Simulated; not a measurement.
## The false plateau in GW convergence: ZnSe (Stilleite)

Aim: vary empty bands and screening cutoff apart and together in G0W0 on ZnSe (Stilleite).

Calculated with an electronic-structure code; G0W0 on PBE, plane waves, PAW; PAW set soft_1.

## Step 1: The structure

The structure is cubic, space group F-43m (No. 216). Conventional cell: a = 5.668 Å, b = 5.668 Å, c = 5.668 Å, α = 90.00°, β = 90.00°, γ = 90.00°. Zn has 4 Se at 2.45 Å nearest. Nearest to Se lie 4 Zn at 2.45 Å. Farther neighbours and most contacts between anions are not listed.

As a file:

```cif
data_structure
_symmetry_space_group_name_H-M 'F-43m'
_symmetry_Int_Tables_number 216
_cell_length_a 5.6676
_cell_length_b 5.6676
_cell_length_c 5.6676
_cell_angle_alpha 90.000
_cell_angle_beta 90.000
_cell_angle_gamma 90.000
_cell_volume 182.05
loop_
_atom_site_label
_atom_site_type_symbol
_atom_site_symmetry_multiplicity
_atom_site_Wyckoff_symbol
_atom_site_fract_x
_atom_site_fract_y
_atom_site_fract_z
_atom_site_occupancy
Zn1 Zn 4 a 0.00000 0.00000 0.00000 1
Se1 Se 4 d 0.25000 0.25000 0.75000 1
```

The cell and positions come from the Crystallography Open Database and are kept as given unless a step says otherwise.

## Step 2: 36 empty bands, screening to 50 eV

G0W0 replaces the xc potential by the self-energy, built once from these orbitals. Only a window of levels is corrected, while the sums run over the empty bands that the input names. This step takes PAW set soft_1 files.

The input, input.yaml:

```yaml
crystal:
  lattice:
    - [0.0, 2.8338, 2.8338]
    - [2.8338, 0.0, 2.8338]
    - [2.8338, 2.8338, 0.0]
  atoms:
    - { symbol: Zn, position: [0.0, 0.0, 0.0] }
    - { symbol: Se, position: [0.25, 0.25, 0.25] }
kpoints:
  mp_grid: { grid: [6, 6, 6] }
hamiltonian:
  xc: pbe
  pseudopotentials: { kind: paw, paw: { folder: soft_1 } }
scf:
  occupations: { method: fixed }
gw:
  n_empty_bands: 36
  ecut_chi: 50
  qp_bands: [v2, c2]
  qp_kpoints: band_edges
  screening: { model: contour_deformation }
```

The run is started by

```sh
dft run input.yaml --threads 3 --pin off --max-ram 92160MiB --backend cuda --events-out ev --progress --plain --runs-dir out --devices 1 --max-vram 13GiB
```

Numbers of over 12 decimals in the logs are rounded to 6 here.

The log of the run:

```text
GPUs: using 1 of 1 available (devices: 1).
Engine: dft, x86_64-unknown-linux-gnu
Pseudopotentials: kind: paw
Pseudopotential: Zn, paw, valence charge 12, recommended cutoff 420 eV (normal), soft_1/Zn.paw
Pseudopotential: Se, paw, valence charge 16, recommended cutoff 420 eV (normal), soft_1/Se.paw
Functional definition: PBE
  parameter kappa = 0.804
  parameter beta = 0.066725
  exchange = pbe_x(kappa = kappa, mu = beta*pi^2/3)
  correlation = pbe_c(beta = beta)
device memory: the entry about to start is reckoned to put 0.5 GiB on a device that reports 54.1 GiB free (of which the cap on the GPU budget leaves the run 13.0 GiB)
GPU FFT provider: cuFFT
GPU libraries: cuBLAS 13.8.2, cuFFT 12.4.0, cuSOLVER 12.3.4
Crystal: 2 atoms, lattice volume = 45.513 Å³
Basis set: ecut = 420 eV, 893 PW (Γ)
Bands: 18, of which v1, the nominal top of the filled ones, is band 14 counted from 1 (13 counted from 0)
Symmetry: 24 space group operations
Space group: F-43m (ITA 216), of the structure as read, at distance tolerance 3.6e-5 Å
k-points: 16 of 216 (time reversal used)
Non-local potential: Zn, projectors of the file, l = 0: 2, l = 1: 2, l = 2: 3, l = 3: 1
Non-local potential: Se, projectors of the file, l = 0: 2, l = 1: 2, l = 2: 3, l = 3: 1
PAW form: soft (Blöchl's): semilocal exchange-correlation on the pseudo side does not see the compensation charge
PAW one-centre angular grid: Zn, 590 points (default); XC on 64 Gauss nodes
PAW one-centre angular grid: Se, 590 points (default); XC on 64 Gauss nodes
Initial density: superposition of atomic densities (chi_scale 0.1, normalization cell, long waves kept (reshape's long-wave potential 0.00 eV rms))
Initial wavefunctions: pseudopotential atomic-orbital guess
GPU buffer pool allocated for 19683 grid points (all kernels)
GPU transforms: local potential and band sums: pruned to the plane-wave sphere, on 25×27×27
Functional: x = pbe(κ = 0.804, μ = 0.219515), c = pbe(β = 0.066725)
SCF iter   1: F=—  HF=-8789.866734 eV  |F-HF|=—  |Δ(HF+E_count)|=         —  Δρ=6.16e-2  dr2=1.05e0  ethr=3.10e-3  ⟨swp⟩=4.5  Hψ=1409  notcnv=0  defer=24
preconditioner: auto → none  [insulator: Δε(μ)=1.156 eV  Ē_g=12.789 eV  n_scr=14 (ndim 8)  ℏωp=23.4 eV  f_vac=0.060  ε∞_Penn≈4.3]
SCF iter   2: F=—  HF=-8789.623626 eV  |F-HF|=—  |Δ(HF+E_count)|=   2.43e-1  Δρ=2.56e-2  dr2=1.98e-1  ethr=3.10e-3  ⟨swp⟩=3.0  Hψ=637  notcnv=0  defer=25
SCF iter   3: F=—  HF=-8789.537760 eV  |F-HF|=—  |Δ(HF+E_count)|=   8.59e-2  Δρ=1.23e-2  dr2=3.66e-2  ethr=7.07e-4  ⟨swp⟩=2.0  Hψ=580  notcnv=0  defer=28
SCF iter   4: F=—  HF=-8789.532202 eV  |F-HF|=—  |Δ(HF+E_count)|=   5.56e-3  Δρ=2.77e-3  dr2=2.01e-3  ethr=1.31e-4  ⟨swp⟩=2.0  Hψ=582  notcnv=0  defer=26
SCF iter   5: F=—  HF=-8789.532521 eV  |F-HF|=—  |Δ(HF+E_count)|=   3.20e-4  Δρ=9.94e-4  dr2=3.00e-4  ethr=7.18e-6  ⟨swp⟩=2.2  Hψ=474  notcnv=0  defer=28
SCF iter   6: F=—  HF=-8789.532598 eV  |F-HF|=—  |Δ(HF+E_count)|=   7.68e-5  Δρ=7.77e-5  dr2=2.15e-6  ethr=1.07e-6  ⟨swp⟩=2.0  Hψ=548  notcnv=0  defer=28
SCF iter   7: F=—  HF=-8789.532596 eV  |F-HF|=—  |Δ(HF+E_count)|=   1.49e-6  Δρ=3.39e-5  dr2=4.70e-7  ethr=7.69e-9  ⟨swp⟩=2.0  Hψ=512  notcnv=0  defer=2
SCF iter   8: F=-8789.532596 eV  HF=-8789.532596 eV  |F-HF|=3.05e-8  |Δ(HF+E_count)|=   1.12e-7  Δρ=1.25e-5  dr2=3.89e-8  ethr=3.57e-10  ⟨swp⟩=3.2  Hψ=1226  notcnv=0
SCF 1 converged in 8 iterations: F = -8789.532596 eV  dr2 = 3.89e-8
[...]
device memory: the entry about to start is reckoned to put 0.6 GiB on a device that reports 53.9 GiB free (of which the cap on the GPU budget leaves the run 13.0 GiB)
NSCF: frozen V_eff on 16 k-points, pencils in batches of 32, up to order 72
[...]
device memory: the entry about to start is reckoned to put 1.2 GiB on a device that reports 52.4 GiB free (of which the cap on the GPU budget leaves the run 13.0 GiB)
NSCF: frozen V_eff on 16 k-points
G₀W₀ screening: q 1/16
[... further progress lines ...]
device memory: the entry about to start is reckoned to put 0.3 GiB on a device that reports 55.7 GiB free (of which the cap on the GPU budget leaves the run 13.0 GiB)
NSCF: frozen V_eff on 1 k-points
device memory: the entry about to start is reckoned to put 0.3 GiB on a device that reports 55.7 GiB free (of which the cap on the GPU budget leaves the run 13.0 GiB)
NSCF: frozen V_eff on 1 k-points
SCF converged after 8 iterations
Free energy (F): -8789.532596 eV
Harris-Foulkes:  -8789.532596 eV  (|F-HF|=3.05e-8)
Internal energy: -8789.532596 eV  (E = F + TS)
E sigma→0 (E₀):  -8789.532596 eV
Fermi energy:    6.544767 eV
--- Per-component energies (eV) ---
  E_band       = -388.098897
  E_kinetic    = 258.372087
  E_local      = -4840.128192  (includes V_loc(G=0)·N_el)
  E_nonlocal   = 466.004617
  E_hartree    = 2238.884218
  E_xc         = -163.575035
  E_vxc        = -141.453279  (∫ρ·V_xc dr)
  E_paw        = -4028.146788  (= ΣΔE_a)
  E_vpaw       = -608.668046  (= ΣTr[D̂ρ^β])
  E_aug_tail   = -0.000658  (compensation charges beyond the density's cutoff)
  E_ewald      = -2720.942845
  E_smearing   = -0.000000  (= −TS)
  E_closure    = 0.000000  (closes the sum)
  Σ components = -8789.532596   (vs F -8789.532596, Δ=0.00e0)
--- Band table (eV; the first three rows and the last of 16) ---
  k-point 0: bands = [... 10 lower, 0.3713, 6.5448, 6.5448, 6.5448, 7.8279, 12.3510, 12.3510, 12.3510]
  k-point 1: bands = [... 10 lower, 0.3695, 4.6398, 6.2920, 6.2920, 9.0899, 12.4158, 12.7532, 12.7532]
  k-point 2: bands = [... 10 lower, 0.3777, 2.4879, 5.8639, 5.8639, 9.2213, 13.0263, 13.0263, 14.1075]
  k-point 15: bands = [... 10 lower, 0.6421, 1.8384, 3.9204, 3.9911, 11.0144, 11.3476, 14.8108, 15.1460]
--- G₀W₀: contour deformation, 6 samples at zero and on the imaginary axis and 3 off it, 216 q-points, 36 empty bands' worth ---
  eigenvalues of the whole cell's RPA ε∞ on this k-mesh (on a slab, of 1 + 4πα/V) = 8.6280, 8.6280, 8.6280; static W/v taken at q = 0 is 0.115902
  bands read: the sum over 50 bands ends inside a degenerate multiplet in 3 slots, whose members it reads at an even weight; the widest, k=0: bands 50 to 52 (counted from 1) at 1/3 each
  gw.qp_kpoints: band_edges: 9 of 16 stored k-points solved, in 1 pass; an edge of the gap read off the rows below is read off those points alone
    valence top: of the k-points left out ik 7 came nearest to being solved in a further pass, in band 14 (counted from 1, as in the quasiparticle table): it holds the edge there only if its correction is more favourable than any solved in that band by at least 0.900 eV; those differ by 0.099 eV
    conduction bottom: of the k-points left out ik 10 came nearest to being solved in a further pass, in band 15 (counted from 1, as in the quasiparticle table): it holds the edge there only if its correction is more favourable than any solved in that band by at least 1.620 eV; those differ by 0.685 eV
    ik  band        ε_KS         Σx   Σc(E_QP)       V_xc       Z   E_QP_lin       E_QP  E_QP is
     0    13      6.5448   -21.8076     2.4787   -18.8852  0.7698     6.0963     6.1011  root
     0    14      6.5448   -21.8076     2.4787   -18.8852  0.7698     6.0963     6.1011  root
     0    15      7.8279    -9.8091    -3.2939   -13.8307  0.7930     8.5703     8.5556  root
     0    16     12.3510    -6.9755    -4.0548   -11.6489  0.7739    12.9820    12.9696  root
     1    13      6.2920   -21.3509     2.5155   -18.3763  0.7680     5.8276     5.8330  root
     1    14      6.2920   -21.3509     2.5155   -18.3763  0.7680     5.8276     5.8330  root
     1    15      9.0899   -10.0160    -3.3481   -14.0974  0.7864     9.8388     9.8231  root
     1    16     12.4158    -7.6970    -4.0168   -12.3082  0.7721    13.0226    13.0103  root
     2    13      5.8639   -20.6601     2.6029   -17.5790  0.7644     5.3797     5.3858  root
     2    14      5.8639   -20.6601     2.6029   -17.5790  0.7644     5.3797     5.3858  root
     2    15      9.2213    -8.8948    -3.5617   -13.1609  0.7884     9.9401     9.9258  root
     2    16     13.0263    -7.1897    -4.1822   -11.9318  0.7656    13.5951    13.5861  root
     3    13      5.6760   -20.3480     2.6404   -17.2255  0.7628     5.1876     5.1939  root
     3    14      5.6760   -20.3480     2.6404   -17.2255  0.7628     5.1876     5.1939  root
[...]
9    16     10.4590    -8.9547    -3.6829   -13.2166  0.7816    11.0473    11.0377  root
    12    13      4.3580   -18.3308     2.8847   -14.9110  0.7479     3.8136     3.8229  root
    12    14      4.3580   -18.3308     2.8847   -14.9110  0.7479     3.8136     3.8229  root
    12    15      9.5320    -7.0757    -3.4117   -10.6440  0.7958     9.6891     9.6886  root
    12    16     10.0068    -9.0050    -3.5297   -13.0760  0.7865    10.5558    10.5481  root
```

The job ended after 12 s (1 × NVIDIA H100 80GB HBM3 (shared by 6 runs) with 3 threads of AMD EPYC 7R13 (Zen 3), shared host; peak memory 1 GiB; 8.3 s of CPU time).

Reading the cycles: dr2 is the Hartree energy of the density residual (eV), the measure of convergence; HF is the Harris–Foulkes estimate of the energy, which meets the free energy F at convergence.

This step gave:

| Quantity | Value |
| --- | --- |
| bands summed | 50 |
| RPA ε∞ on this mesh (eigenvalues) | 8.628, 8.628, 8.628 |
| plane waves in the screening matrix | 27 |
| q-points in the mesh | 216 |
| G0W0 gap on the mesh | 2.455 eV |
| k of the valence top | 0, 0, 0 |
| k of the conduction bottom | 0, 0, 0 |
| starting gap on the mesh | 1.283 eV |
| Z at the valence top | 0.7698 |
| Z at the conduction bottom | 0.7930 |
| least direct G0W0 gap on the computed points | 2.455 eV |

The gap on the mesh goes from 1.28 eV to 2.45 eV, a correction of +1.17 eV. Between the two edge states, bare exchange in place of the xc potential would open the gap by 6.94 eV, and correlation takes back 5.77 eV.

## Step 3: 189 empty bands, screening to 50 eV

Changes to input.yaml since step 2:

```diff
@@ -16,3 +16,3 @@
 gw:
-  n_empty_bands: 36
+  n_empty_bands: 189
   ecut_chi: 50
```

The log of the run:

```text
GPUs: using 1 of 1 available (devices: 1).
[...]
GPU FFT provider: cuFFT
GPU libraries: cuBLAS 13.8.2, cuFFT 12.4.0, cuSOLVER 12.3.4
Crystal: 2 atoms, lattice volume = 45.513 Å³
Basis set: ecut = 420 eV, 893 PW (Γ)
Bands: 18, of which v1, the nominal top of the filled ones, is band 14 counted from 1 (13 counted from 0)
Symmetry: 24 space group operations
[...]
k-points: 16 of 216 (time reversal used)
[...]
1    16     12.4158    -7.6970    -4.2669   -12.3082  0.7727    12.7637    12.7602  root
[...]
12    13      4.3580   -18.3308     2.7235   -14.9110  0.7494     3.6447     3.6616  root
    12    14      4.3580   -18.3308     2.7235   -14.9110  0.7494     3.6447     3.6616  root
    12    15      9.5320    -7.0757    -3.6029   -10.6440  0.7966     9.4974     9.4974  root
    12    16     10.0068    -9.0050    -3.7640   -13.0760  0.7873    10.3159    10.3138  root
[key lines of the parts left out:]
SCF converged after 8 iterations
Free energy (F): -8789.532596 eV
Fermi energy:    6.544767 eV
```

It took 24 s on 1 × NVIDIA H100 80GB HBM3 (shared by 6 runs) with 3 threads; peak memory 1.1 GiB; 28 s of CPU time.

Numbers from this step:

| Property | Result |
| --- | --- |
| bands summed | 203 |
| RPA ε∞ on this mesh (eigenvalues) | 8.667, 8.667, 8.667 |
| plane waves in the screening matrix | 27 |
| G0W0 gap on the mesh | 2.396 eV |
| k of the valence top | 0, 0, 0 |
| k of the conduction bottom | 0, 0, 0 |
| starting gap on the mesh | 1.283 eV |
| least direct G0W0 gap on the computed points | 2.396 eV |

Against the run with 6×6×6 mesh, 36 empty bands, screening to 50 eV, PAW set soft_1 files, the gap moves by −0.06 eV.

## Step 4: 103 empty bands, screening to 100 eV

Bands and screening cutoff are moved together, since each hides the error of the other.

Changes to input.yaml since step 3:

```diff
@@ -16,4 +16,4 @@
 gw:
-  n_empty_bands: 189
-  ecut_chi: 50
+  n_empty_bands: 103
+  ecut_chi: 100
   qp_bands: [v2, c2]
```

The log of the run:

```text
GPUs: using 1 of 1 available (devices: 1).
[...]
GPU FFT provider: cuFFT
GPU libraries: cuBLAS 13.8.2, cuFFT 12.4.0, cuSOLVER 12.3.4
Crystal: 2 atoms, lattice volume = 45.513 Å³
Basis set: ecut = 420 eV, 893 PW (Γ)
Bands: 18, of which v1, the nominal top of the filled ones, is band 14 counted from 1 (13 counted from 0)
Symmetry: 24 space group operations
[...]
k-points: 16 of 216 (time reversal used)
[...]
1    16     12.4158    -7.6970    -4.3065   -12.3082  0.7705    12.7232    12.7206  root
[...]
12    13      4.3580   -18.3308     2.6219   -14.9110  0.7447     3.5356     3.5601  root
    12    14      4.3580   -18.3308     2.6219   -14.9110  0.7447     3.5356     3.5601  root
    12    15      9.5320    -7.0757    -3.5454   -10.6440  0.7955     9.5549     9.5549  root
    12    16     10.0068    -9.0050    -3.7658   -13.0760  0.7849    10.3141    10.3120  root
[key lines of the parts left out:]
SCF converged after 8 iterations
Free energy (F): -8789.532596 eV
Fermi energy:    6.544767 eV
```

Run time: 20 s. Hardware: 1 × NVIDIA H100 80GB HBM3 (shared by 6 runs) with 3 threads; peak memory 1.1 GiB.

The G0W0 gap on the mesh is 2.398 eV.

## Step 5: 537 empty bands, screening to 100 eV

Changes to input.yaml since step 4:

```diff
@@ -16,3 +16,3 @@
 gw:
-  n_empty_bands: 103
+  n_empty_bands: 537
   ecut_chi: 100
```

The log of the run:

```text
GPUs: using 1 of 1 available (devices: 1).
[...]
GPU FFT provider: cuFFT
GPU libraries: cuBLAS 13.8.2, cuFFT 12.4.0, cuSOLVER 12.3.4
Crystal: 2 atoms, lattice volume = 45.513 Å³
Basis set: ecut = 420 eV, 893 PW (Γ)
Bands: 18, of which v1, the nominal top of the filled ones, is band 14 counted from 1 (13 counted from 0)
Symmetry: 24 space group operations
[...]
k-points: 16 of 216 (time reversal used)
[...]
1    16     12.4158    -7.6970    -4.4150   -12.3082  0.7704    12.6131    12.6121  root
[...]
12    13      4.3580   -18.3308     2.5321   -14.9110  0.7452     3.4368     3.4703  root
    12    14      4.3580   -18.3308     2.5321   -14.9110  0.7452     3.4368     3.4703  root
    12    15      9.5320    -7.0757    -3.6224   -10.6440  0.7958     9.4779     9.4779  root
    12    16     10.0068    -9.0050    -3.8665   -13.0760  0.7852    10.2122    10.2113  root
[key lines of the parts left out:]
SCF converged after 8 iterations
Free energy (F): -8789.532596 eV
Fermi energy:    6.544767 eV
```

Elapsed: 68 s, on 1 × NVIDIA H100 80GB HBM3 (shared by 6 runs) with 3 threads; peak memory 1.5 GiB.

The G0W0 gap on the mesh is 2.378 eV.

## Step 6: 36 empty bands, screening to 150 eV

Changes to input.yaml since step 5:

```diff
@@ -16,4 +16,4 @@
 gw:
-  n_empty_bands: 537
-  ecut_chi: 100
+  n_empty_bands: 36
+  ecut_chi: 150
   qp_bands: [v2, c2]
```

The log of the run:

```text
GPUs: using 1 of 1 available (devices: 1).
[...]
GPU FFT provider: cuFFT
GPU libraries: cuBLAS 13.8.2, cuFFT 12.4.0, cuSOLVER 12.3.4
Crystal: 2 atoms, lattice volume = 45.513 Å³
Basis set: ecut = 420 eV, 893 PW (Γ)
Bands: 18, of which v1, the nominal top of the filled ones, is band 14 counted from 1 (13 counted from 0)
Symmetry: 24 space group operations
[...]
k-points: 16 of 216 (time reversal used)
[...]
1    16     12.4158    -7.6970    -3.9992   -12.3082  0.7708    13.0410    13.0279  root
[...]
12    13      4.3580   -18.3308     2.8915   -14.9110  0.7438     3.8207     3.8297  root
    12    14      4.3580   -18.3308     2.8915   -14.9110  0.7438     3.8207     3.8297  root
    12    15      9.5320    -7.0757    -3.3191   -10.6440  0.7949     9.7825     9.7812  root
    12    16     10.0068    -9.0050    -3.4594   -13.0760  0.7847    10.6287    10.6183  root
[key lines of the parts left out:]
SCF converged after 8 iterations
Free energy (F): -8789.532596 eV
Fermi energy:    6.544767 eV
```

It took 24 s on 1 × NVIDIA H100 80GB HBM3 (shared by 6 runs) with 3 threads; peak memory 1.1 GiB.

The G0W0 gap on the mesh is 2.395 eV.

## Step 7: 189 empty bands, screening to 150 eV

Changes to input.yaml since step 6:

```diff
@@ -16,3 +16,3 @@
 gw:
-  n_empty_bands: 36
+  n_empty_bands: 189
   ecut_chi: 150
```

The log of the run:

```text
GPUs: using 1 of 1 available (devices: 1).
[...]
GPU FFT provider: cuFFT
GPU libraries: cuBLAS 13.8.2, cuFFT 12.4.0, cuSOLVER 12.3.4
Crystal: 2 atoms, lattice volume = 45.513 Å³
Basis set: ecut = 420 eV, 893 PW (Γ)
Bands: 18, of which v1, the nominal top of the filled ones, is band 14 counted from 1 (13 counted from 0)
Symmetry: 24 space group operations
[...]
k-points: 16 of 216 (time reversal used)
[...]
1    16     12.4158    -7.6970    -4.4076   -12.3082  0.7704    12.6206    12.6195  root
[...]
12    13      4.3580   -18.3308     2.5090   -14.9110  0.7442     3.4114     3.4471  root
    12    14      4.3580   -18.3308     2.5090   -14.9110  0.7442     3.4114     3.4471  root
    12    15      9.5320    -7.0757    -3.5961   -10.6440  0.7954     9.5042     9.5042  root
    12    16     10.0068    -9.0050    -3.8442   -13.0760  0.7847    10.2347    10.2335  root
[key lines of the parts left out:]
SCF converged after 8 iterations
Free energy (F): -8789.532596 eV
Fermi energy:    6.544767 eV
```

Wall time 19 s (1 × NVIDIA H100 80GB HBM3 (shared by 6 runs) with 3 threads); peak memory 1.2 GiB; 22 s of CPU time.

The G0W0 gap on the mesh is 2.381 eV.

(Continued in part 2 of 2.)

[Paths, hosts, dates, memory and timing lines, banners, echoed tables and standing remarks are left out of the program output.]

[Logs are printed without paths, hosts, clocks, repeated set-up lines and the standing remarks that a program may print on its own settings, such as how far it seeks lower states.]

[Runs of the session that timed out or met a known fault of the program may be left out.]

[Cells called generated may have been cut or substituted from an entry of the Crystallography Open Database or the Materials Project.]

[Hosts, paths, dates, database ids (printed as entryN), source tags and the programs' standing remarks are cut or masked in the printed files.]
